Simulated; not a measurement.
# Metal on semiconductor: SiC/NbC, part 4 of 5

Aim: where the metal's Fermi level sits in the semiconductor's gap in SiC/NbC, and what the stack passes. The semiconductor is SiC zinc blende(111), undoped, with its far face capped by hydrogen, and the metal is NbC rock salt(111), in direct contact. After relaxation the nearest pair at the metal is Nb–Si at 3.01 Å, at a slant. The common net has a side of 3.097 Å, which strains the semiconductor by +0.0 % and the metal by -2.7 %, against typed lattice constants near PBE's. The first steps treat the bulk crystals alone.

PBE DFT, plane waves, PAW files (the session's first sound run).

So far. Step 4 (Relaxing the interfaces): The largest force component on a free atom ends at 0.0080 eV/Å. At one or more of this run's solves the program warned of density in the dipole ramp over its bound, where dipole, forces and levels can be off. Step 5 (T(E) from the semiconductor into the metal, atomic …): The semiconductor's channels close between -0.80 and +0.60 eV.

**6. The contact's transmission, atomic planes in the barrier 10, gap between the electrodes 15.13 Å**

Level of this step: PBE DFT, plane waves, PAW files; ballistic transmission by layer matching between semi-infinite leads.

System of this step: SiC/NbC. The cell holds 38 atoms: 18 C, 12 Si, 7 Nb and 1 H. Cell: a = 3.097 Å, b = 3.097 Å, c = 61.755 Å, α = 90.0°, β = 90.0°, γ = 120.0°. Regions: left electrode, 14 atoms (7 C and 7 Si); barrier, 10 atoms (5 C and 5 Si); right electrode, 13 atoms (7 Nb and 6 C). Vacuum lies along c.

More semiconductor under the metal, by copies of a relaxed pair of planes.

input.yaml reads:

```yaml
crystal:
  lattice:
    - [3.097, 0.0, 0.0]
    - [-1.5485, 2.6820806755, 0.0]
    - [0.0, 0.0, 61.7551331935]
  atoms:
    - { symbol: C, position: [0.66666667, 0.33333333, 0.1311631857] }
    - { symbol: Si, position: [0.0, 0.0, 0.1413989232] }
    - { symbol: C, position: [0.0, 0.0, 0.1721099426] }
    - { symbol: Si, position: [0.33333333, 0.66666667, 0.1823456802] }
    - { symbol: C, position: [0.33333333, 0.66666667, 0.2130566996] }
    - { symbol: Si, position: [0.66666667, 0.33333333, 0.2232924371] }
    - { symbol: C, position: [0.66666667, 0.33333333, 0.2540034566] }
    - { symbol: Si, position: [0.0, 0.0, 0.2642391941] }
    - { symbol: C, position: [0.0, 0.0, 0.2949502136] }
    - { symbol: Si, position: [0.33333333, 0.66666667, 0.3051859511] }
    - { symbol: C, position: [0.33333333, 0.66666667, 0.3358969705] }
    - { symbol: Si, position: [0.66666667, 0.33333333, 0.3461327081] }
    - { symbol: C, position: [0.66666667, 0.33333333, 0.3768383177] }
    - { symbol: Si, position: [0.0, 0.0, 0.387074555] }
    - { symbol: C, position: [0.0, 0.0, 0.4177851599] }
    - { symbol: Si, position: [0.33333333, 0.66666667, 0.4280225133] }
    - { symbol: C, position: [0.33333333, 0.66666667, 0.4587472925] }
    - { symbol: Si, position: [0.66666667, 0.33333333, 0.4689666105] }
    - { symbol: C, position: [0.66666667, 0.33333333, 0.4997273319] }
    - { symbol: Si, position: [0.0, 0.0, 0.5099466499] }
    - { symbol: C, position: [0.0, 0.0, 0.5407073713] }
    - { symbol: Si, position: [0.33333333, 0.66666667, 0.5509266893] }
    - { symbol: C, position: [0.33333333, 0.66666667, 0.5816874107] }
    - { symbol: Si, position: [0.66666667, 0.33333333, 0.5929453824] }
    - { symbol: Nb, position: [0.0, 0.0, 0.632079025] }
    - { symbol: C, position: [0.33333333, 0.66666667, 0.6517032499] }
    - { symbol: Nb, position: [0.66666667, 0.33333333, 0.6734045501] }
    - { symbol: C, position: [0.0, 0.0, 0.694729005] }
    - { symbol: Nb, position: [0.33333333, 0.66666667, 0.7160534599] }
    - { symbol: C, position: [0.66666667, 0.33333333, 0.7373779147] }
    - { symbol: Nb, position: [0.0, 0.0, 0.7587023696] }
    - { symbol: C, position: [0.33333333, 0.66666667, 0.7800268245] }
    - { symbol: Nb, position: [0.66666667, 0.33333333, 0.8013512793] }
    - { symbol: C, position: [0.0, 0.0, 0.8226757342] }
    - { symbol: Nb, position: [0.33333333, 0.66666667, 0.8440001891] }
    - { symbol: C, position: [0.66666667, 0.33333333, 0.865324644] }
    - { symbol: Nb, position: [0.0, 0.0, 0.8866490988] }
    - { symbol: H, position: [0.66666667, 0.33333333, 0.1133509012] }
kpoints:
  mp_grid: { grid: [12, 12, 1] }
scf:
  occupations: { method: fermi_dirac, width: 0.1 }
  max_iter: 150
hamiltonian:
  xc: pbe
efield:
  axis: 3
  dipole_correction: true
output:
  transmission:
    kmesh: [18, 18]
    e_range: [-2.5, 2.5]
    de: 0.05
    leads: [[5, 7], [30, 32]]
  dos: { projected: true, e_range: [-6, 5], de: 0.05 }
  write_potential: true
  write_density: true
  volumetric_format: npy
```

On the command line:

```
$ dft run input.yaml --threads 4 --pin off --max-ram 10240MiB --backend cpu --events-out ev --progress --plain --runs-dir out
```

Numbers of over 12 decimals in the logs are rounded to 6 here.

What it wrote:

```text
[...]
Crystal: 38 atoms, lattice volume = 512.963 Å³
Basis set: ecut = 420 eV, 9999 PW (Γ)
Bands: 144, of which v1, the nominal top of the filled ones, is band 106 counted from 1 (105 counted from 0)
Symmetry: 6 space group operations
[...]
k-points: 19 of 144 (time reversal used)
[...]
SCF iter   1: F=—  HF=-44038.527028 eV  |F-HF|=—  |Δ(HF+E_count)|=         —  Δρ=6.66e-3  dr2=8.82e0  ethr=1.77e-3  p=-0.125 e·Å  D=-4.40e-2 V/Å  ΔV_dip=2.72 eV  dr2_dipole=1.05e0  V_vac-E_F(+/−)=4.73/2.02 eV  ⟨swp⟩=10.2  Hψ=15413  notcnv=0  defer=108
[...]
SCF iter  17: F=-44038.375889 eV  HF=-44038.375889 eV  |F-HF|=3.45e-8  |Δ(HF+E_count)|=   1.24e-9  Δρ=9.98e-7  dr2=3.91e-8  ethr=4.72e-11  p=-0.056 e·Å  D=-1.97e-2 V/Å  ΔV_dip=1.21 eV  dr2_dipole=1.43e-9  V_vac-E_F(+/−)=4.58/3.40 eV  ⟨swp⟩=2.8  Hψ=4647  notcnv=0
[...]
SCF 1 converged in 17 iterations: F = -44038.375889 eV  dr2 = 3.91e-8
[...]
transmission: 189 of 1887 steps passed
transmission: 378 of 1887 steps passed
[...]
transmission: 1887 of 1887 steps passed
[...]
SCF converged after 17 iterations
Free energy (F): -44038.375889 eV
[...]
Internal energy: -44038.152248 eV  (E = F + TS)
E sigma→0 (E₀):  -44038.264069 eV
Entropy (-TS):   -0.223642 eV (-5.885 meV/atom)
Fermi energy:    9.712187 eV
Dipole field:    D = -0.019641 V/Å  (p = -0.055680 e·Å, saw-weighted, corrected)
Work function:   Φ+ = 4.5774 eV (in doubt: plateau slope 2.4e-1 eV/Å)   Φ− = 3.4014 eV
[...]
--- Band table (eV; the first three rows and the last of 19) ---
  k-point 0: bands = [... 102 lower, 8.9536, 9.1551, 9.2571, 9.2929, 9.2929, 9.6738, 9.6738, 9.7346, ... 34 higher]
  k-point 1: bands = [... 102 lower, 8.8736, 8.8838, 9.0629, 9.2207, 9.3153, 9.5091, 9.8492, 9.8842, ... 34 higher]
  k-point 2: bands = [... 102 lower, 8.6808, 8.7307, 9.0297, 9.3350, 9.3848, 9.6985, 9.7777, 10.1193, ... 34 higher]
  k-point 18: bands = [... 102 lower, 9.0783, 9.2744, 10.5814, 10.6355, 10.6965, 10.7625, 10.8647, 10.9600, ... 34 higher]
--- Transmission ---
  basis      : 73 plane waves across, 51 finite elements along
  points     : 37, standing for a mesh of 18 x 18
[...]
channels       : 0.000000e0 a spin
[...]
slowest decay  : 0.1875 /Å at (0.5000, 0.0000)
[...]
channels       : 1.129630e0 a spin
[...]
slowest decay  : 0.1143 /Å at (0.3333, 0.2778)
  junction   : crystal 0 to crystal 1, 22.01 to 46.98 Å
    transmission   : 0.000000e0 a spin
[...]
```

Wall time 3.8 min (4 threads of Arm Neoverse V1, shared host); peak memory 2.7 GiB; 15 min of CPU time.

Numbers from this step:

| Item | Value |
| --- | --- |
| free energy | -44038.3759 eV |
| Fermi energy | 9.712 eV |
| potential step in the lower lead | 2.7 meV |

One spin. The transmission, zone mean by energy, zero at the Fermi level:

| energy (eV) | transmission, zone mean |
| --- | --- |
| -2.50 | 0.0755 |
| -2.35 | 0.0589 |
| -2.15 | 0.0428 |
| -2.00 | 0.0227 |
| -1.80 | 0.0392 |
| -1.65 | 0.0573 |
| -1.45 | 0.0993 |
| -1.30 | 0.132 |
| -1.20 | 0.165 |
| -1.10 | 0.129 |
| -0.95 | 0.0174 |
| -0.80 | 0 |
| -0.60 | 0 |
| -0.45 | 0 |
| -0.25 | 0 |
| -0.10 | 0 |
| 0.00 | 0 |
| 0.10 | 0 |
| 0.25 | 0 |
| 0.45 | 0 |
| 0.60 | 5.3e-4 |
| 0.80 | 0.00328 |
| 0.95 | 0.00457 |
| 1.10 | 0.00838 |
| 1.30 | 0.0107 |
| 1.45 | 0.0113 |
| 1.65 | 0.0326 |
| 1.75 | 0.0536 |
| 1.80 | 0.0362 |
| 2.00 | 0.0935 |
| 2.15 | 0.0956 |
| 2.30 | 0.130 |
| 2.35 | 0.129 |
| 2.50 | 0.124 |

One spin. Table of open channels, zone mean by energy, zero at the Fermi level:

| energy (eV) | lower lead | upper lead |
| --- | --- | --- |
| -2.50 | 1.58 | 0.667 |
| -2.35 | 1.52 | 0.537 |
| -2.25 | 1.41 | 0.444 |
| -2.10 | 1.35 | 0.426 |
| -1.95 | 1.21 | 0.315 |
| -1.80 | 0.972 | 0.370 |
| -1.70 | 0.824 | 0.312 |
| -1.55 | 0.657 | 0.404 |
| -1.40 | 0.509 | 0.543 |
| -1.30 | 0.435 | 0.599 |
| -1.15 | 0.306 | 0.657 |
| -1.00 | 0.157 | 0.787 |
| -0.90 | 0.120 | 0.861 |
| -0.75 | 0 | 0.917 |
| -0.60 | 0 | 0.892 |
| -0.45 | 0 | 1.08 |
| -0.35 | 0 | 1.08 |
| -0.20 | 0 | 1.12 |
| -0.05 | 0 | 1.09 |
| 0.00 | 0 | 1.13 |
| 0.05 | 0 | 1.17 |
| 0.20 | 0 | 1.31 |
| 0.35 | 0 | 1.37 |
| 0.45 | 0 | 1.40 |
| 0.60 | 0.00926 | 1.40 |
| 0.75 | 0.0278 | 1.43 |
| 0.90 | 0.0648 | 1.56 |
| 1.00 | 0.0648 | 1.73 |
| 1.15 | 0.120 | 1.69 |
| 1.30 | 0.176 | 1.69 |
| 1.40 | 0.176 | 1.60 |
| 1.55 | 0.213 | 1.75 |
| 1.70 | 0.306 | 1.78 |
| 1.80 | 0.306 | 1.91 |
| 1.95 | 0.343 | 2.15 |
| 2.10 | 0.361 | 2.04 |
| 2.25 | 0.472 | 1.72 |
| 2.35 | 0.528 | 1.65 |
| 2.50 | 0.528 | 1.51 |

Projected DOS an atom over height of the atomic layer and energy from the Fermi level. Layers: H C Si C Si C Si C Si C Si C Si C Si C Si C Si C Si C Si C Si Nb C Nb C Nb C Nb C Nb C Nb C Nb; projections on atoms miss part of the total, and the computed bands can run out at the top of the range; a column is the mean of 3 neighbouring layers, the last of those left over.

Values in states/eV, 22 rows by 13 columns, each cell a mean:
```
0.29 0.29 0.35 0.31 0.37 0.31 0.34 0.30 0.60 0.26 0.20 0.26 0.47
0.26 0.30 0.35 0.29 0.34 0.30 0.33 0.24 0.53 0.34 0.26 0.32 0.37
0.18 0.21 0.29 0.24 0.28 0.24 0.28 0.20 0.49 0.57 0.40 0.55 0.40
0.17 0.15 0.15 0.14 0.16 0.13 0.16 0.15 0.41 1.24 1.07 1.34 0.96
0.09 0.13 0.16 0.13 0.16 0.13 0.15 0.12 0.49 1.05 0.55 0.97 0.71
0.04 0.09 0.09 0.08 0.09 0.08 0.10 0.08 0.52 1.08 0.68 1.14 0.96
0.02 0.07 0.08 0.08 0.09 0.07 0.08 0.07 0.52 0.96 0.58 0.88 1.20
0.01 0.03 0.05 0.03 0.04 0.04 0.03 0.03 0.37 0.64 0.44 0.68 0.67
0.00 0.00 0.01 0.01 0.01 0.01 0.01 0.03 0.37 0.54 0.41 0.55 0.55
0.00 0.00 0.00 0.00 0.00 0.00 0.01 0.12 0.60 0.39 0.33 0.39 0.58
0.00 0.00 0.00 0.00 0.00 0.00 0.01 0.09 0.42 0.37 0.26 0.33 1.05
0.05 0.04 0.02 0.04 0.02 0.04 0.03 0.11 0.28 0.25 0.26 0.29 0.88
0.16 0.22 0.17 0.29 0.17 0.27 0.17 0.35 0.45 0.27 0.20 0.27 0.59
0.23 0.44 0.31 0.45 0.30 0.46 0.28 0.43 0.38 0.25 0.25 0.25 0.29
0.33 0.65 0.44 0.61 0.43 0.63 0.42 0.51 0.43 0.17 0.14 0.12 0.10
0.33 0.64 0.43 0.62 0.45 0.59 0.48 0.51 0.27 0.22 0.20 0.22 0.25
0.34 0.62 0.47 0.59 0.46 0.59 0.47 0.54 0.37 0.37 0.38 0.41 0.58
0.31 0.64 0.51 0.62 0.51 0.63 0.50 0.60 0.67 0.71 0.59 0.70 0.99
0.32 0.54 0.40 0.48 0.38 0.48 0.39 0.50 0.97 1.57 1.53 1.54 1.04
0.32 0.39 0.33 0.42 0.36 0.43 0.33 0.43 0.75 1.19 1.23 1.20 0.80
0.38 0.33 0.34 0.39 0.34 0.39 0.33 0.42 0.41 0.51 0.49 0.51 0.36
0.37 0.34 0.33 0.38 0.31 0.38 0.34 0.34 0.37 0.44 0.47 0.48 0.34
```
Columns: height of the atomic layer (Å) from 7.94 to 54.1 (not evenly spaced); rows upwards: energy from the Fermi level (eV) from -6 to 5.

The semiconductor's channels close between -0.85 and +0.60 eV. In the worse lead the potential repeats within 74 meV, which the program flags as too much for a lead, so the metal lead, which has this step, is on the short side. At one or more of this run's solves the program warned of density in the dipole ramp over its bound, where dipole, forces and levels can be off.

**7. The first cell with another functional**

This step: PBEsol DFT, plane waves, PAW files; ballistic transmission by layer matching between semi-infinite leads.

System of this step: SiC/NbC. The cell holds 34 atoms: 16 C, 10 Si, 7 Nb and 1 H. Its edges and angles: a = 3.097 Å, b = 3.097 Å, c = 56.694 Å, α = 90.0°, β = 90.0°, γ = 120.0°. Regions: left electrode, 14 atoms (7 C and 7 Si); barrier, 6 atoms (3 C and 3 Si); right electrode, 13 atoms (7 Nb and 6 C). Vacuum lies along c.

The first cell is run again with another functional of like gap, which tests the alignment more than the gap.

input.yaml reads:

```yaml
crystal:
  lattice:
    - [3.097, 0.0, 0.0]
    - [-1.5485, 2.6820806755, 0.0]
    - [0.0, 0.0, 56.6936776116]
  atoms:
    - { symbol: C, position: [0.66666667, 0.33333333, 0.1428730741] }
    - { symbol: Si, position: [0.0, 0.0, 0.1540226301] }
    - { symbol: C, position: [0.0, 0.0, 0.1874754449] }
    - { symbol: Si, position: [0.33333333, 0.66666667, 0.1986250009] }
    - { symbol: C, position: [0.33333333, 0.66666667, 0.2320778157] }
    - { symbol: Si, position: [0.66666667, 0.33333333, 0.2432273717] }
    - { symbol: C, position: [0.66666667, 0.33333333, 0.2766801865] }
    - { symbol: Si, position: [0.0, 0.0, 0.2878297425] }
    - { symbol: C, position: [0.0, 0.0, 0.3212825573] }
    - { symbol: Si, position: [0.33333333, 0.66666667, 0.3324321133] }
    - { symbol: C, position: [0.33333333, 0.66666667, 0.3658849281] }
    - { symbol: Si, position: [0.66666667, 0.33333333, 0.3770344841] }
    - { symbol: C, position: [0.66666667, 0.33333333, 0.4104814061] }
    - { symbol: Si, position: [0.0, 0.0, 0.4216315065] }
    - { symbol: C, position: [0.0, 0.0, 0.4550838697] }
    - { symbol: Si, position: [0.33333333, 0.66666667, 0.4662351858] }
    - { symbol: C, position: [0.33333333, 0.66666667, 0.4997029889] }
    - { symbol: Si, position: [0.66666667, 0.33333333, 0.5108346594] }
    - { symbol: C, position: [0.66666667, 0.33333333, 0.5443416135] }
    - { symbol: Si, position: [0.0, 0.0, 0.5566046659] }
    - { symbol: Nb, position: [0.33333333, 0.66666667, 0.5992320524] }
    - { symbol: C, position: [0.66666667, 0.33333333, 0.6206082742] }
    - { symbol: Nb, position: [0.0, 0.0, 0.6442470068] }
    - { symbol: C, position: [0.33333333, 0.66666667, 0.6674752503] }
    - { symbol: Nb, position: [0.66666667, 0.33333333, 0.6907034939] }
    - { symbol: C, position: [0.0, 0.0, 0.7139317374] }
    - { symbol: Nb, position: [0.33333333, 0.66666667, 0.7371599809] }
    - { symbol: C, position: [0.66666667, 0.33333333, 0.7603882245] }
    - { symbol: Nb, position: [0.0, 0.0, 0.783616468] }
    - { symbol: C, position: [0.33333333, 0.66666667, 0.8068447116] }
    - { symbol: Nb, position: [0.66666667, 0.33333333, 0.8300729551] }
    - { symbol: C, position: [0.0, 0.0, 0.8533011986] }
    - { symbol: Nb, position: [0.33333333, 0.66666667, 0.8765294422] }
    - { symbol: H, position: [0.66666667, 0.33333333, 0.1234705578] }
kpoints:
  mp_grid: { grid: [12, 12, 1] }
scf:
  occupations: { method: fermi_dirac, width: 0.1 }
  max_iter: 150
hamiltonian:
  xc: pbesol
efield:
  axis: 3
  dipole_correction: true
output:
  transmission:
    kmesh: [18, 18]
    e_range: [-2.5, 2.5]
    de: 0.05
    leads: [[5, 7], [26, 28]]
  dos: { projected: true, e_range: [-6, 5], de: 0.05 }
  write_potential: true
  write_density: true
  volumetric_format: npy
```

What it wrote:

```text
[...]
Crystal: 34 atoms, lattice volume = 470.921 Å³
Basis set: ecut = 420 eV, 9177 PW (Γ)
Bands: 132, of which v1, the nominal top of the filled ones, is band 98 counted from 1 (97 counted from 0)
Symmetry: 6 space group operations
[...]
k-points: 19 of 144 (time reversal used)
[...]
SCF iter   1: F=—  HF=-41656.916523 eV  |F-HF|=—  |Δ(HF+E_count)|=         —  Δρ=9.09e-3  dr2=8.48e0  ethr=1.77e-3  p=-0.120 e·Å  D=-4.62e-2 V/Å  ΔV_dip=2.62 eV  dr2_dipole=7.04e-1  V_vac-E_F(+/−)=4.83/2.21 eV  ⟨swp⟩=11.0  Hψ=14212  notcnv=0  defer=101
[...]
SCF iter  15: F=-41656.714132 eV  HF=-41656.714132 eV  |F-HF|=5.49e-8  |Δ(HF+E_count)|=   8.16e-9  Δρ=1.63e-6  dr2=6.60e-8  ethr=5.10e-11  p=-0.058 e·Å  D=-2.23e-2 V/Å  ΔV_dip=1.27 eV  dr2_dipole=6.83e-11  V_vac-E_F(+/−)=4.69/3.44 eV  ⟨swp⟩=20.4  Hψ=9313  notcnv=0
[...]
SCF 1 converged in 15 iterations: F = -41656.714132 eV  dr2 = 6.60e-8
[...]
transmission: 180 of 1776 steps passed
transmission: 357 of 1776 steps passed
[...]
transmission: 1776 of 1776 steps passed
[...]
SCF converged after 15 iterations
Free energy (F): -41656.714132 eV
[...]
Internal energy: -41656.489255 eV  (E = F + TS)
E sigma→0 (E₀):  -41656.601693 eV
Entropy (-TS):   -0.224877 eV (-6.614 meV/atom)
Fermi energy:    9.566537 eV
Dipole field:    D = -0.022313 V/Å  (p = -0.058070 e·Å, saw-weighted, corrected)
Work function:   Φ+ = 4.6833 eV (in doubt: plateau slope 1.6e-1 eV/Å)   Φ− = 3.4431 eV
[...]
--- Band table (eV; the first three rows and the last of 19) ---
  k-point 0: bands = [... 94 lower, 8.8730, 9.0444, 9.1051, 9.1456, 9.1456, 9.5225, 9.5225, 9.6074, ... 30 higher]
  k-point 1: bands = [... 94 lower, 8.7366, 8.8050, 8.9300, 9.0780, 9.1636, 9.3656, 9.7038, 9.7361, ... 30 higher]
  k-point 2: bands = [... 94 lower, 8.5883, 8.6012, 8.8809, 9.1808, 9.2428, 9.5480, 9.6331, 9.9719, ... 30 higher]
  k-point 18: bands = [... 94 lower, 8.9321, 9.1286, 10.4335, 10.4913, 10.5523, 10.6212, 10.7236, 10.8219, ... 30 higher]
--- Transmission ---
  basis      : 73 plane waves across, 48 finite elements along
  points     : 37, standing for a mesh of 18 x 18
[...]
channels       : 0.000000e0 a spin
[...]
slowest decay  : 0.1797 /Å at (0.5000, 0.0000)
[...]
channels       : 1.129630e0 a spin
[...]
slowest decay  : 0.1128 /Å at (0.3333, 0.2778)
  junction   : crystal 0 to crystal 1, 19.48 to 41.92 Å
    transmission   : 0.000000e0 a spin
[...]
```

The job ended after 3.4 min (4 threads; peak memory 2.3 GiB).

Numbers from this step:

- free energy: -41656.7141 eV
- Fermi energy: 9.567 eV
- potential step in the lower lead: 1 meV

One spin. The transmission, zone mean by energy, zero at the Fermi level:

| energy (eV) | transmission, zone mean |
| --- | --- |
| -2.50 | 0.0780 |
| -2.35 | 0.0613 |
| -2.25 | 0.0468 |
| -2.10 | 0.0389 |
| -1.95 | 0.0223 |
| -1.80 | 0.0417 |
| -1.70 | 0.0538 |
| -1.55 | 0.0705 |
| -1.40 | 0.135 |
| -1.30 | 0.143 |
| -1.20 | 0.186 |
| -1.15 | 0.147 |
| -1.00 | 0.0665 |
| -0.90 | 0.0215 |
| -0.75 | 0 |
| -0.60 | 0 |
| -0.45 | 0 |
| -0.35 | 0 |
| -0.20 | 0 |
| -0.05 | 0 |
| 0.00 | 0 |
| 0.05 | 0 |
| 0.20 | 0 |
| 0.35 | 0 |
| 0.45 | 0 |
| 0.60 | 7.5e-4 |
| 0.75 | 0.00326 |
| 0.90 | 0.00502 |
| 1.00 | 0.00641 |
| 1.15 | 0.0107 |
| 1.30 | 0.0120 |
| 1.40 | 0.0123 |
| 1.55 | 0.0135 |
| 1.70 | 0.0470 |
| 1.75 | 0.0553 |
| 1.80 | 0.0418 |
| 1.95 | 0.0765 |
| 2.10 | 0.0934 |
| 2.25 | 0.123 |
| 2.35 | 0.143 |
| 2.50 | 0.140 |

One spin. The open channels, zone mean by energy, zero at the Fermi level:

| energy (eV) | lower lead | upper lead |
| --- | --- | --- |
| -2.50 | 1.61 | 0.704 |
| -2.35 | 1.56 | 0.574 |
| -2.25 | 1.50 | 0.444 |
| -2.10 | 1.35 | 0.444 |
| -1.95 | 1.30 | 0.315 |
| -1.80 | 1.10 | 0.370 |
| -1.70 | 0.972 | 0.312 |
| -1.55 | 0.75 | 0.404 |
| -1.40 | 0.583 | 0.506 |
| -1.30 | 0.472 | 0.599 |
| -1.15 | 0.380 | 0.657 |
| -1.00 | 0.287 | 0.787 |
| -0.90 | 0.157 | 0.880 |
| -0.75 | 0.00926 | 0.917 |
| -0.60 | 0 | 0.892 |
| -0.45 | 0 | 1.08 |
| -0.35 | 0 | 1.08 |
| -0.20 | 0 | 1.12 |
| -0.05 | 0 | 1.09 |
| 0.00 | 0 | 1.13 |
| 0.05 | 0 | 1.17 |
| 0.20 | 0 | 1.31 |
| 0.35 | 0 | 1.37 |
| 0.45 | 0 | 1.40 |
| 0.60 | 0.00926 | 1.38 |
| 0.75 | 0.0648 | 1.43 |
| 0.90 | 0.0648 | 1.56 |
| 1.00 | 0.120 | 1.73 |
| 1.15 | 0.139 | 1.69 |
| 1.30 | 0.176 | 1.71 |
| 1.40 | 0.176 | 1.62 |
| 1.55 | 0.213 | 1.67 |
| 1.70 | 0.306 | 1.78 |
| 1.80 | 0.306 | 1.90 |
| 1.95 | 0.343 | 2.13 |
| 2.10 | 0.361 | 2.04 |
| 2.25 | 0.472 | 1.74 |
| 2.35 | 0.528 | 1.67 |
| 2.50 | 0.602 | 1.55 |

Projected DOS an atom over height of the atomic layer and energy from the Fermi level. Layers: H C Si C Si C Si C Si C Si C Si C Si C Si C Si C Si Nb C Nb C Nb C Nb C Nb C Nb C Nb; projections on atoms miss part of the total, and the computed bands can run out at the top of the range; a column is the mean of 3 neighbouring layers, the last of those left over.

Ten even steps from '0' (0.00 states/eV) to '9' (2.05 states/eV), each cell a mean:
```
111111221112
111111121112
011111132222
000000034746
000000042335
000000043537
000000042439
000000031325
000000022214
000000031214
000000021109
000000011117
010101120115
121212111112
132222210000
132222111111
132223211122
132223243244
121212167773
111211155652
111111122221
111111122221
```
Columns: height of the atomic layer (Å) from 7.94 to 49.7 (not evenly spaced); rows upwards: energy from the Fermi level (eV) from -6 to 5.

The semiconductor's channels close between -0.75 and +0.55 eV. In the worse lead the potential repeats within 74 meV, which the program flags as too much for a lead, so the metal lead, which has this step, is on the short side. At one or more of this run's solves the program warned of density in the dipole ramp over its bound, where dipole, forces and levels can be off.

[end of part 4 of 5]

[Logs are printed without paths, hosts, clocks, repeated set-up lines and the standing remarks that a program may print on its own settings, such as how far it seeks lower states.]

[Hosts, paths, dates, database ids (printed as entryN), source tags and the programs' standing remarks are cut or masked in the printed files.]
